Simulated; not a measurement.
# Te on Al(100), hollow start, 2x2 cell: photoemission fingerprints, part 2 of 4

What would XPS and UPS show for Te on Al(100), hollow start, 2x2 cell? Spin–orbit coupling is left out of the bands throughout.

DFT, PBE, plane-wave PAW, default files, scalar-relativistic.

So far, work function, upper face (eV): step 2 (the clean face) 4.27.

### Step 3. Relaxation

System of this step: Al20Te. The cell holds 21 atoms: 1 Te and 20 Al. Its edges and angles: a = 5.713 Å, b = 5.713 Å, c = 24.830 Å, α = 90.0°, β = 90.0°, γ = 90.0°. It derives from Al. How the cell was made: adsorbate; added: Te; site: hollow; coverage 0.25 monolayer; cell: 2x2; on one face. Regions: ad, 1 atom (1 Te); L1, 4 atoms (4 Al); L2, 4 atoms (4 Al); L3, 4 atoms (4 Al); rest, 8 atoms (8 Al). Vacuum lies along c.

Levels and vacuum steps follow bond lengths, so the atoms are relaxed first. 12 atoms are held to stand for the bulk. A dipole correction cancels the field between unlike faces.

input.yaml

```yaml
crystal:
  lattice:
    - [5.713422792, 0.0, 0.0]
    - [0.0, 5.713422792, 0.0]
    - [0.0, 0.0, 24.83]
  atoms:
    - { symbol: Te, position: [0.253101099, 0.25, 0.697946033] }
    - { symbol: Al, position: [0.0, 0.0, 0.627466774] }
    - { symbol: Al, position: [0.5, 0.0, 0.627466774] }
    - { symbol: Al, position: [0.0, 0.5, 0.627466774] }
    - { symbol: Al, position: [0.5, 0.5, 0.627466774] }
    - { symbol: Al, position: [0.25, 0.25, 0.546113572] }
    - { symbol: Al, position: [0.75, 0.25, 0.546113572] }
    - { symbol: Al, position: [0.25, 0.75, 0.546113572] }
    - { symbol: Al, position: [0.75, 0.75, 0.546113572] }
    - { symbol: Al, position: [0.0, 0.0, 0.464760371] }
    - { symbol: Al, position: [0.5, 0.0, 0.464760371] }
    - { symbol: Al, position: [0.0, 0.5, 0.464760371] }
    - { symbol: Al, position: [0.5, 0.5, 0.464760371] }
    - { symbol: Al, position: [0.25, 0.25, 0.383407169] }
    - { symbol: Al, position: [0.75, 0.25, 0.383407169] }
    - { symbol: Al, position: [0.25, 0.75, 0.383407169] }
    - { symbol: Al, position: [0.75, 0.75, 0.383407169] }
    - { symbol: Al, position: [0.0, 0.0, 0.302053967] }
    - { symbol: Al, position: [0.5, 0.0, 0.302053967] }
    - { symbol: Al, position: [0.0, 0.5, 0.302053967] }
    - { symbol: Al, position: [0.5, 0.5, 0.302053967] }
kpoints:
  mp_grid: { grid: [6, 6, 1] }
scf:
  occupations: { method: fermi_dirac, width: 0.05 }
  n_extra_bands: 16
hamiltonian:
  xc: pbe
  pseudopotentials: { kind: paw }
output:
  forces: true
  write_potential: true
  volumetric_format: []
efield:
  axis: 3
  dipole_correction: true
relax:
  f_tol: 0.03
  max_steps: 45
  constraints: [{ sites: [9, 10, 11, 12, 13, 14, 15, 16, 17, 18, 19, 20] }]
```

Run with:

```
dft run input.yaml --threads 4 --pin off --max-ram 12288MiB --backend cpu --events-out ev --progress --plain --runs-dir out
```

Numbers of over 12 decimals in the logs are rounded to 6 here.

The program printed:

```text
[...]
Crystal: 21 atoms, lattice volume = 810.531 Å³
Basis set: ecut = 420 eV, 15935 PW (Γ), exchange–correlation on 80×80×360 points (8 copies of the dense FFT grid, shifted against one another)
Bands: 54, of which v1, the nominal top of the filled ones, is band 38 counted from 1 (37 counted from 0)
Symmetry: 2 space group operations
[...]
k-points: 16 of 36 (time reversal used)
[...]
SCF iter   1: F=—  HF=-17726.943235 eV  |F-HF|=—  |Δ(HF+E_count)|=         —  Δρ=2.30e-3  dr2=1.40e0  ethr=1.77e-3  p=-0.007 e·Å  D=-1.60e-3 V/Å  ΔV_dip=0.04 eV  dr2_dipole=7.72e-1  V_vac-E_F(+/−)=4.15/4.11 eV  ⟨swp⟩=9.4  Hψ=4966  notcnv=0  defer=15
[...]
SCF iter   6: F=-17726.889990 eV  HF=-17726.889990 eV  |F-HF|=6.06e-8  |Δ(HF+E_count)|=   8.55e-7  Δρ=8.94e-6  dr2=1.17e-6  ethr=1.58e-8  p=0.060 e·Å  D=1.35e-2 V/Å  ΔV_dip=-0.33 eV  dr2_dipole=4.89e-8  V_vac-E_F(+/−)=3.95/4.28 eV  ⟨swp⟩=11.2  Hψ=7873  notcnv=0
SCF 1 converged in 6 iterations: F = -17726.889990 eV  dr2 = 1.17e-6
[...]
relax step   1: F+E_penalty+E_count = -17726.88999035 eV  Δ(F+E_penalty+E_count) = +0.000e0 eV  max|allowed force component| = 1.939e0 eV/Å  Δτ_max = 0.0000 Å  (6 SCF iters, dr2 threshold 2.25e-5 eV, accepted)
[...]
SCF iter   5: F=-17727.217160 eV  HF=-17727.217168 eV  |F-HF|=8.09e-6  |Δ(HF+E_count)|=   1.97e-5  Δρ=5.30e-5  dr2=3.89e-5  ethr=1.32e-7  p=0.005 e·Å  D=1.22e-3 V/Å  ΔV_dip=-0.03 eV  dr2_dipole=4.70e-7  V_vac-E_F(+/−)=4.28/4.31 eV  ⟨swp⟩=12.9  Hψ=8486  notcnv=0
SCF 2 converged in 5 iterations: F = -17727.217160 eV  dr2 = 3.89e-5
relax step   2: F+E_penalty+E_count = -17727.21715985 eV  Δ(F+E_penalty+E_count) = -3.272e-1 eV  max|allowed force component| = 5.021e-1 eV/Å  Δτ_max = 0.1949 Å  (5 SCF iters, dr2 threshold 1.00e-4 eV, accepted)
[...]
SCF iter   5: F=-17727.225601 eV  HF=-17727.225600 eV  |F-HF|=5.45e-7  |Δ(HF+E_count)|=   1.03e-5  Δρ=1.47e-5  dr2=3.64e-6  ethr=2.07e-8  p=0.023 e·Å  D=5.12e-3 V/Å  ΔV_dip=-0.13 eV  dr2_dipole=4.11e-8  V_vac-E_F(+/−)=4.18/4.31 eV  ⟨swp⟩=14.1  Hψ=8732  notcnv=0
SCF 3 converged in 5 iterations: F = -17727.225601 eV  dr2 = 3.64e-6
relax step   3: F+E_penalty+E_count = -17727.22560061 eV  Δ(F+E_penalty+E_count) = -8.441e-3 eV  max|allowed force component| = 2.270e-1 eV/Å  Δτ_max = 0.1052 Å  (5 SCF iters, dr2 threshold 1.58e-5 eV, accepted)
[...]
relax step   4: F+E_penalty+E_count = -17727.25931544 eV  Δ(F+E_penalty+E_count) = -3.371e-2 eV  max|allowed force component| = 3.639e-2 eV/Å  Δτ_max = 0.0713 Å  (5 SCF iters, dr2 threshold 3.46e-6 eV, accepted)
SCF iter   1: F=—  HF=-17727.259160 eV  |F-HF|=—  |Δ(HF+E_count)|=         —  Δρ=1.36e-4  dr2=7.65e-4  ethr=8.26e-6  p=0.020 e·Å  D=4.40e-3 V/Å  ΔV_dip=-0.11 eV  dr2_dipole=7.82e-5  V_vac-E_F(+/−)=4.20/4.31 eV  ⟨swp⟩=2.0  Hψ=1867  notcnv=0  defer=53
[...]
SCF iter   5: F=-17727.259704 eV  HF=-17727.259704 eV  |F-HF|=2.54e-8  |Δ(HF+E_count)|=   5.86e-9  Δρ=1.93e-6  dr2=5.47e-8  ethr=1.32e-10  p=0.021 e·Å  D=4.64e-3 V/Å  ΔV_dip=-0.12 eV  dr2_dipole=2.46e-9  V_vac-E_F(+/−)=4.19/4.31 eV  ⟨swp⟩=10.2  Hψ=7051  notcnv=0
SCF 5 converged in 5 iterations: F = -17727.259704 eV  dr2 = 5.47e-8
relax step   5: F+E_penalty+E_count = -17727.25970391 eV  Δ(F+E_penalty+E_count) = -3.885e-4 eV  max|allowed force component| = 3.988e-3 eV/Å  Δτ_max = 0.0080 Å  (5 SCF iters, accepted)
NSCF: frozen V_eff on 16 k-points
[...]
WARN: The output density's exchange-correlation potential varies sharply where the density is thin. Do not read a vacuum level from v_tot or v_xc, or from such a field of the output density. On a cell that repeats whose density bears no net charge and no dipole along the vacuum's axis use v_es (v_loc + v_h of the components); under efield.dipole_correction with no amplitude use v_es + v_field, which holds any externa [...]
SCF converged after 5 iterations
Free energy (F): -17727.259704 eV
[...]
Internal energy: -17727.190339 eV  (E = F + TS)
E sigma→0 (E₀):  -17727.225021 eV
Entropy (-TS):   -0.069365 eV (-3.303 meV/atom)
Fermi energy:    1.295515 eV
Dipole field:    D = 0.004607 V/Å  (p = 0.020636 e·Å, saw-weighted, corrected)
Work function:   Φ+ = 4.1934 eV   Φ− = 4.3078 eV
[...]
--- Forces (eV/Å), atoms counted from 1 ---
  atom   1  Te    -0.00090551     0.00000000    -0.00317222
  atom   2  Al     0.00061109     0.00059924     0.00109356
  atom   3  Al    -0.00048806     0.00055709     0.00056607
  atom   4  Al     0.00061109    -0.00059924     0.00109356
  atom   5  Al    -0.00048806    -0.00055709     0.00056607
  atom   6  Al    -0.00020313     0.00000000    -0.00026389
  atom   7  Al     0.00179867     0.00000000    -0.00080768
  atom   8  Al     0.00063357     0.00000000    -0.00083861
  atom   9  Al    -0.00109702     0.00000000    -0.00398754
  atom  10  Al     0.16282470     0.16315669    -0.02123191
  atom  11  Al    -0.16312660     0.16278735    -0.02120700
  atom  12  Al     0.16282470    -0.16315669    -0.02123191
  atom  13  Al    -0.16312660    -0.16278735    -0.02120700
  atom  14  Al     0.00017064     0.00000000     0.05131078
  atom  15  Al    -0.00002919     0.00000000     0.16357605
  atom  16  Al     0.00009981     0.00000000     0.16357554
  atom  17  Al    -0.00013420     0.00000000     0.10309574
  atom  18  Al     0.05704608     0.05710308    -0.09768807
  atom  19  Al    -0.05703291     0.05697641    -0.09774804
  atom  20  Al     0.05704608    -0.05710308    -0.09768807
  atom  21  Al    -0.05703291    -0.05697641    -0.09774804
  max |Σ_I F_I| component: 5.74e-5 eV/Å
--- Band table (eV; the first three rows and the last of 16) ---
  k-point 0: bands = [... 34 lower, 0.0122, 0.1077, 0.5424, 0.7091, 0.9470, 0.9470, 1.2590, 1.9156, ... 12 higher]
  k-point 1: bands = [... 34 lower, 0.2241, 0.3869, 1.0631, 1.0768, 1.1588, 1.2152, 1.6429, 1.8020, ... 12 higher]
  k-point 2: bands = [... 34 lower, 0.0967, 0.4866, 1.0691, 1.0748, 1.2023, 2.0952, 2.2052, 2.4779, ... 12 higher]
  k-point 15: bands = [... 34 lower, 1.4951, 1.5626, 1.5626, 1.6683, 2.0779, 2.0779, 2.1459, 2.2921, ... 12 higher]
--- Relaxed structure (5 steps of the walk, 5 accepted, 0 SCFs on fresh bases) ---
  F+E_penalty+E_count = -17727.25970391 eV   max|allowed force component| = 3.988e-3 eV/Å
  atoms:
    - { symbol: Te, position: [0.250182, 0.250000, 0.704295] }
    - { symbol: Al, position: [-0.012592, -0.012579, 0.628282] }
    - { symbol: Al, position: [0.512603, -0.012617, 0.628288] }
    - { symbol: Al, position: [-0.012592, 0.512579, 0.628282] }
    - { symbol: Al, position: [0.512603, 0.512617, 0.628288] }
    - { symbol: Al, position: [0.249935, 0.250000, 0.547827] }
    - { symbol: Al, position: [0.749861, 0.250000, 0.548417] }
    - { symbol: Al, position: [0.249985, 0.75, 0.548417] }
    - { symbol: Al, position: [0.750040, 0.75, 0.540724] }
    - { symbol: Al, position: [0.0, 0.0, 0.464760] }
    - { symbol: Al, position: [0.500000, 0.0, 0.464760] }
    - { symbol: Al, position: [0.0, 0.500000, 0.464760] }
    - { symbol: Al, position: [0.500000, 0.500000, 0.464760] }
    - { symbol: Al, position: [0.250000, 0.250000, 0.383407169] }
    - { symbol: Al, position: [0.75, 0.250000, 0.383407169] }
    - { symbol: Al, position: [0.250000, 0.75, 0.383407169] }
    - { symbol: Al, position: [0.75, 0.75, 0.383407169] }
    - { symbol: Al, position: [0.0, 0.0, 0.302053967] }
    - { symbol: Al, position: [0.500000, 0.0, 0.302053967] }
    - { symbol: Al, position: [0.0, 0.500000, 0.302053967] }
    - { symbol: Al, position: [0.500000, 0.500000, 0.302053967] }
```

The job ended after 3.4 min (4 threads of AMD EPYC (Zen 3), shared host; peak memory 1.5 GiB).

The steps of the relaxation:

| step | energy less that of the first step (eV) | largest force component (eV/Å) |
| --- | --- | --- |
| 1 | 0.0000 | 1.9386 |
| 2 | -0.3272 | 0.5021 |
| 3 | -0.3356 | 0.2270 |
| 4 | -0.3693 | 0.0364 |
| 5 | -0.3697 | 0.0040 |

The run keeps the 2 symmetry operations that it works with, so distortions that break them were not tested.

The atoms that moved most (Å):

| atom | dx | dy | dz | length |
| --- | --- | --- | --- | --- |
| Te1 | -0.017 | 0.000 | 0.158 | 0.159 |
| Al9 | 0.000 | 0.000 | -0.134 | 0.134 |
| Al5 | 0.072 | 0.072 | 0.020 | 0.104 |
| Al3 | 0.072 | -0.072 | 0.020 | 0.104 |
| Al2 | -0.072 | -0.072 | 0.020 | 0.104 |
| Al4 | -0.072 | 0.072 | 0.020 | 0.104 |
| Al7 | -0.001 | 0.000 | 0.057 | 0.057 |
| Al8 | 0.000 | 0.000 | 0.057 | 0.057 |

This step gave:

- free energy: -17727.2597 eV
- energy at zero smearing: -17727.2250 eV
- smearing term TS: 0.06936 eV
- Fermi energy: 1.296 eV
- symmetry operations: 2
- work function, upper face: 4.193 eV
- work function, lower face: 4.308 eV

The relaxation ends 18 meV an atom lower, with a largest force component of 0.0040 eV/Å on the free atoms. For the work function, upper face, step 2 gave 4.27 eV; this run, with 21 atoms, gives 4.19 eV.

### Step 4. Layer-resolved bands, DOS and potential

The main run: bands along the zone's path, each state's share in the top and middle regions, the DOS and the planar potential. The cell holds 4 small cells, so the bands are unfolded.

input.yaml

```yaml
crystal:
  lattice:
    - [5.713422792, 0.0, 0.0]
    - [0.0, 5.713422792, 0.0]
    - [0.0, 0.0, 24.83]
  atoms:
    - { symbol: Te, position: [0.2501815472, 0.25, 0.7042953489] }
    - { symbol: Al, position: [-0.0125919118, -0.0125788409, 0.6282815962] }
    - { symbol: Al, position: [0.5126029498, -0.0126171924, 0.6282882307] }
    - { symbol: Al, position: [-0.0125919118, 0.5125788409, 0.6282815962] }
    - { symbol: Al, position: [0.5126029498, 0.5126171924, 0.6282882307] }
    - { symbol: Al, position: [0.249935484, 0.25, 0.5478269693] }
    - { symbol: Al, position: [0.7498613368, 0.25, 0.5484168819] }
    - { symbol: Al, position: [0.2499851734, 0.75, 0.5484170273] }
    - { symbol: Al, position: [0.7500396703, 0.75, 0.5407240277] }
    - { symbol: Al, position: [0.0, 0.0, 0.464760371] }
    - { symbol: Al, position: [0.5, 0.0, 0.464760371] }
    - { symbol: Al, position: [0.0, 0.5, 0.464760371] }
    - { symbol: Al, position: [0.5, 0.5, 0.464760371] }
    - { symbol: Al, position: [0.25, 0.25, 0.383407169] }
    - { symbol: Al, position: [0.75, 0.25, 0.383407169] }
    - { symbol: Al, position: [0.25, 0.75, 0.383407169] }
    - { symbol: Al, position: [0.75, 0.75, 0.383407169] }
    - { symbol: Al, position: [0.0, 0.0, 0.302053967] }
    - { symbol: Al, position: [0.5, 0.0, 0.302053967] }
    - { symbol: Al, position: [0.0, 0.5, 0.302053967] }
    - { symbol: Al, position: [0.5, 0.5, 0.302053967] }
kpoints:
  mp_grid: { grid: [8, 8, 1] }
scf:
  occupations: { method: fermi_dirac, width: 0.05 }
  n_extra_bands: 23
hamiltonian:
  xc: pbe
  pseudopotentials: { kind: paw }
output:
  forces: true
  write_potential: true
  volumetric_format: []
  dos:
    projected:
      site_lists:
        adsorbate: [0]
        layer_1: [1, 2, 3, 4]
        layer_2: [5, 6, 7, 8]
        layer_3: [9, 10, 11, 12]
        other_layers: [13, 14, 15, 16, 17, 18, 19, 20]
    de: 0.05
    e_range: [-30, 12]
    method: { smearing: { sigma: 0.15, scheme: gaussian } }
  eigenstates:
    kpoints:
      - [0.0, 0.0, 0.0]
      - [-0.07142857, -0.07142857, 0.0]
      - [-0.14285714, -0.14285714, 0.0]
      - [-0.21428571, -0.21428571, 0.0]
      - [-0.28571429, -0.28571429, 0.0]
      - [-0.35714286, -0.35714286, 0.0]
      # [... 24 more points ...]
      - [0.0, -0.2, 0.0]
      - [0.0, -0.1, 0.0]
    e_range: [-8.0, 4.0]
    unfold:
      supercell_matrix: [[2, 0, 0], [0, 2, 0], [0, 0, 1]]
      layers:
        axis: 3
        edges: [0.140959, 0.413209, 0.413309, 0.588248, 0.588348, 0.865389]
efield:
  axis: 3
  dipole_correction: true
```

The program printed:

```text
[...]
Crystal: 21 atoms, lattice volume = 810.531 Å³
Basis set: ecut = 420 eV, 15935 PW (Γ), exchange–correlation on 80×80×360 points (8 copies of the dense FFT grid, shifted against one another)
Bands: 61, of which v1, the nominal top of the filled ones, is band 38 counted from 1 (37 counted from 0)
Symmetry: 2 space group operations
[...]
k-points: 25 of 64 (time reversal used)
[...]
SCF iter   1: F=—  HF=-17727.312562 eV  |F-HF|=—  |Δ(HF+E_count)|=         —  Δρ=1.77e-3  dr2=8.27e-1  ethr=1.77e-3  p=-0.011 e·Å  D=-2.47e-3 V/Å  ΔV_dip=0.06 eV  dr2_dipole=4.70e-1  V_vac-E_F(+/−)=4.15/4.09 eV  ⟨swp⟩=8.6  Hψ=8397  notcnv=0  defer=121
[...]
SCF iter   7: F=-17727.287532 eV  HF=-17727.287532 eV  |F-HF|=3.93e-10  |Δ(HF+E_count)|=   6.58e-7  Δρ=1.76e-6  dr2=7.01e-8  ethr=1.32e-10  p=0.020 e·Å  D=4.45e-3 V/Å  ΔV_dip=-0.11 eV  dr2_dipole=1.08e-8  V_vac-E_F(+/−)=4.17/4.28 eV  ⟨swp⟩=34.8  Hψ=16326  notcnv=0
SCF 1 converged in 7 iterations: F = -17727.287532 eV  dr2 = 7.01e-8
[...]
efield: sawtooth ramp at fractional position 0.9532 (kept from the solve that this one continues, or follows in the run), width 0.1000; the density the first Hamiltonian is built on has a dipole p = 0.020 e·Å; the dipole correction subtracts the counter field D = 4.45e-3 V/Å, which shifts the + side's vacuum level by -0.11 eV against the − side's; the planar-averaged density in the ramp window peaks in size at 2.5e-6 e/Å³
[...]
SCF converged after 7 iterations
Free energy (F): -17727.287532 eV
[...]
Internal energy: -17727.199940 eV  (E = F + TS)
E sigma→0 (E₀):  -17727.243736 eV
Entropy (-TS):   -0.087592 eV (-4.171 meV/atom)
Fermi energy:    1.333095 eV
Dipole field:    D = 0.004516 V/Å  (p = 0.020230 e·Å, saw-weighted, corrected)
Work function:   Φ+ = 4.1718 eV   Φ− = 4.2840 eV
[...]
--- Forces (eV/Å), atoms counted from 1 ---
  atom   1  Te    -0.00079568     0.00000000     0.02629776
  atom   2  Al     0.04554053     0.04547913    -0.00713936
  atom   3  Al    -0.04539888     0.04551755    -0.00765612
  atom   4  Al     0.04554053    -0.04547913    -0.00713936
  atom   5  Al    -0.04539888    -0.04551755    -0.00765612
  atom   6  Al    -0.00034387     0.00000000     0.08860932
  atom   7  Al     0.00179981     0.00000000     0.06203183
  atom   8  Al     0.00056549     0.00000000     0.06200079
  atom   9  Al    -0.00108608     0.00000000     0.03216663
  atom  10  Al     0.10262427     0.10293532    -0.00812269
  atom  11  Al    -0.10287544     0.10255493    -0.00805118
  atom  12  Al     0.10262427    -0.10293532    -0.00812269
  atom  13  Al    -0.10287544    -0.10255493    -0.00805118
  atom  14  Al     0.00009318     0.00000000    -0.04380139
  atom  15  Al     0.00006457     0.00000000     0.09186010
  atom  16  Al    -0.00000457     0.00000000     0.09186109
  atom  17  Al    -0.00006693     0.00000000     0.05968151
  atom  18  Al     0.02354951     0.02364392    -0.10219798
  atom  19  Al    -0.02355305     0.02345918    -0.10223197
  atom  20  Al     0.02354951    -0.02364392    -0.10219798
  atom  21  Al    -0.02355305    -0.02345918    -0.10223197
  max |Σ_I F_I| component: 9.10e-5 eV/Å
--- Band table (eV; the first three rows and the last of 25) ---
  k-point 0: bands = [... 34 lower, -0.0117, 0.0746, 0.5333, 0.6978, 0.9287, 0.9287, 1.2489, 1.9090, ... 19 higher]
  k-point 1: bands = [... 34 lower, 0.3865, 0.5164, 0.6947, 0.7357, 0.9114, 1.3483, 1.3841, 1.7779, ... 19 higher]
  k-point 2: bands = [... 34 lower, 0.1661, 0.3288, 0.9611, 1.3313, 1.5255, 1.7836, 1.8396, 1.9120, ... 19 higher]
  k-point 24: bands = [... 34 lower, 1.4849, 1.5518, 1.5518, 1.6518, 2.0611, 2.0611, 2.1259, 2.2593, ... 19 higher]
```

Elapsed: 4.2 min, on 4 threads; peak memory 2.5 GiB.

In the SCF lines HF is the Harris–Foulkes energy and dr2 the Hartree energy of the density residual, in eV; the loop may stop once dr2 is under the threshold and the program's other checks hold. Hψ counts applications of the Hamiltonian.

This step gave:

```yaml
free_energy: -17727.2875 eV
energy_at_zero_smearing: -17727.2437 eV
smearing_term_ts: 0.08759 eV
fermi_energy: 1.333 eV
share_of_occupied_states_in_no_projected_shell: 0.0144 of the occupied states in the window
dos_at_the_fermi_level: 10.14 states/eV/cell
work_function_upper_face: 4.173 eV
work_function_lower_face: 4.283 eV
```

A(k,E), total over k along the path and E. Zero: Fermi level.

Values in eV⁻¹, 12 rows by 16 columns, each cell a mean:
```
1.70 2.04 1.33 1.58 2.05 1.05 0.68 1.04 1.11 0.95 0.76 0.89 0.98 1.78 2.26 1.65
2.06 2.38 1.48 1.79 1.88 0.58 0.25 0.60 1.10 0.76 0.81 0.94 0.97 1.49 2.46 1.90
2.62 1.83 1.96 1.84 1.06 0.62 0.82 0.79 1.08 0.80 0.86 1.17 1.12 0.92 2.41 2.73
2.44 2.26 2.15 1.60 0.47 0.22 0.15 0.19 0.91 1.01 0.99 0.68 0.69 0.68 1.99 2.45
3.18 2.15 1.83 1.23 0.53 0.23 0.19 0.21 0.72 1.29 0.91 0.60 0.76 1.16 1.06 3.27
2.46 1.82 1.27 0.52 0.56 0.70 0.63 0.67 0.69 1.17 0.98 1.30 1.19 0.97 1.34 2.32
2.09 1.30 0.70 0.61 0.50 0.39 0.47 0.44 0.47 1.13 1.06 0.91 0.93 1.30 1.55 2.27
0.79 0.96 0.68 0.42 0.60 0.76 0.69 0.73 0.70 0.87 1.41 1.10 1.43 1.47 2.04 0.72
0.26 1.02 0.64 0.68 0.28 0.29 0.39 0.33 0.23 0.62 1.52 1.51 1.35 2.06 1.38 0.21
0.08 0.68 0.77 0.46 0.73 0.26 0.13 0.21 0.68 0.50 1.23 1.95 2.16 1.60 0.20 0.08
0.05 0.24 0.85 0.67 0.31 0.75 0.85 0.79 0.35 0.60 0.81 1.96 1.32 0.19 0.07 0.05
0.02 0.05 0.72 0.70 0.73 0.16 0.08 0.11 0.61 0.63 0.95 0.18 0.12 0.07 0.04 0.02
```
Columns: k along the path (Å⁻¹) from 0 to 3.75; rows upwards: E (eV) from -7.7 to 3.18.

(Part 2 of 4 ends here.)

[Logs are printed without paths, hosts, clocks, repeated set-up lines and the standing remarks that a program may print on its own settings, such as how far it seeks lower states.]

[Hosts, paths, dates, database ids (printed as entryN), source tags and the programs' standing remarks are cut or masked in the printed files.]

[Maps of the electrostatic potential energy from the program leave out the sawtooth potential of an applied field or a dipole correction, so their vacuum need not be flat; work functions include it.]
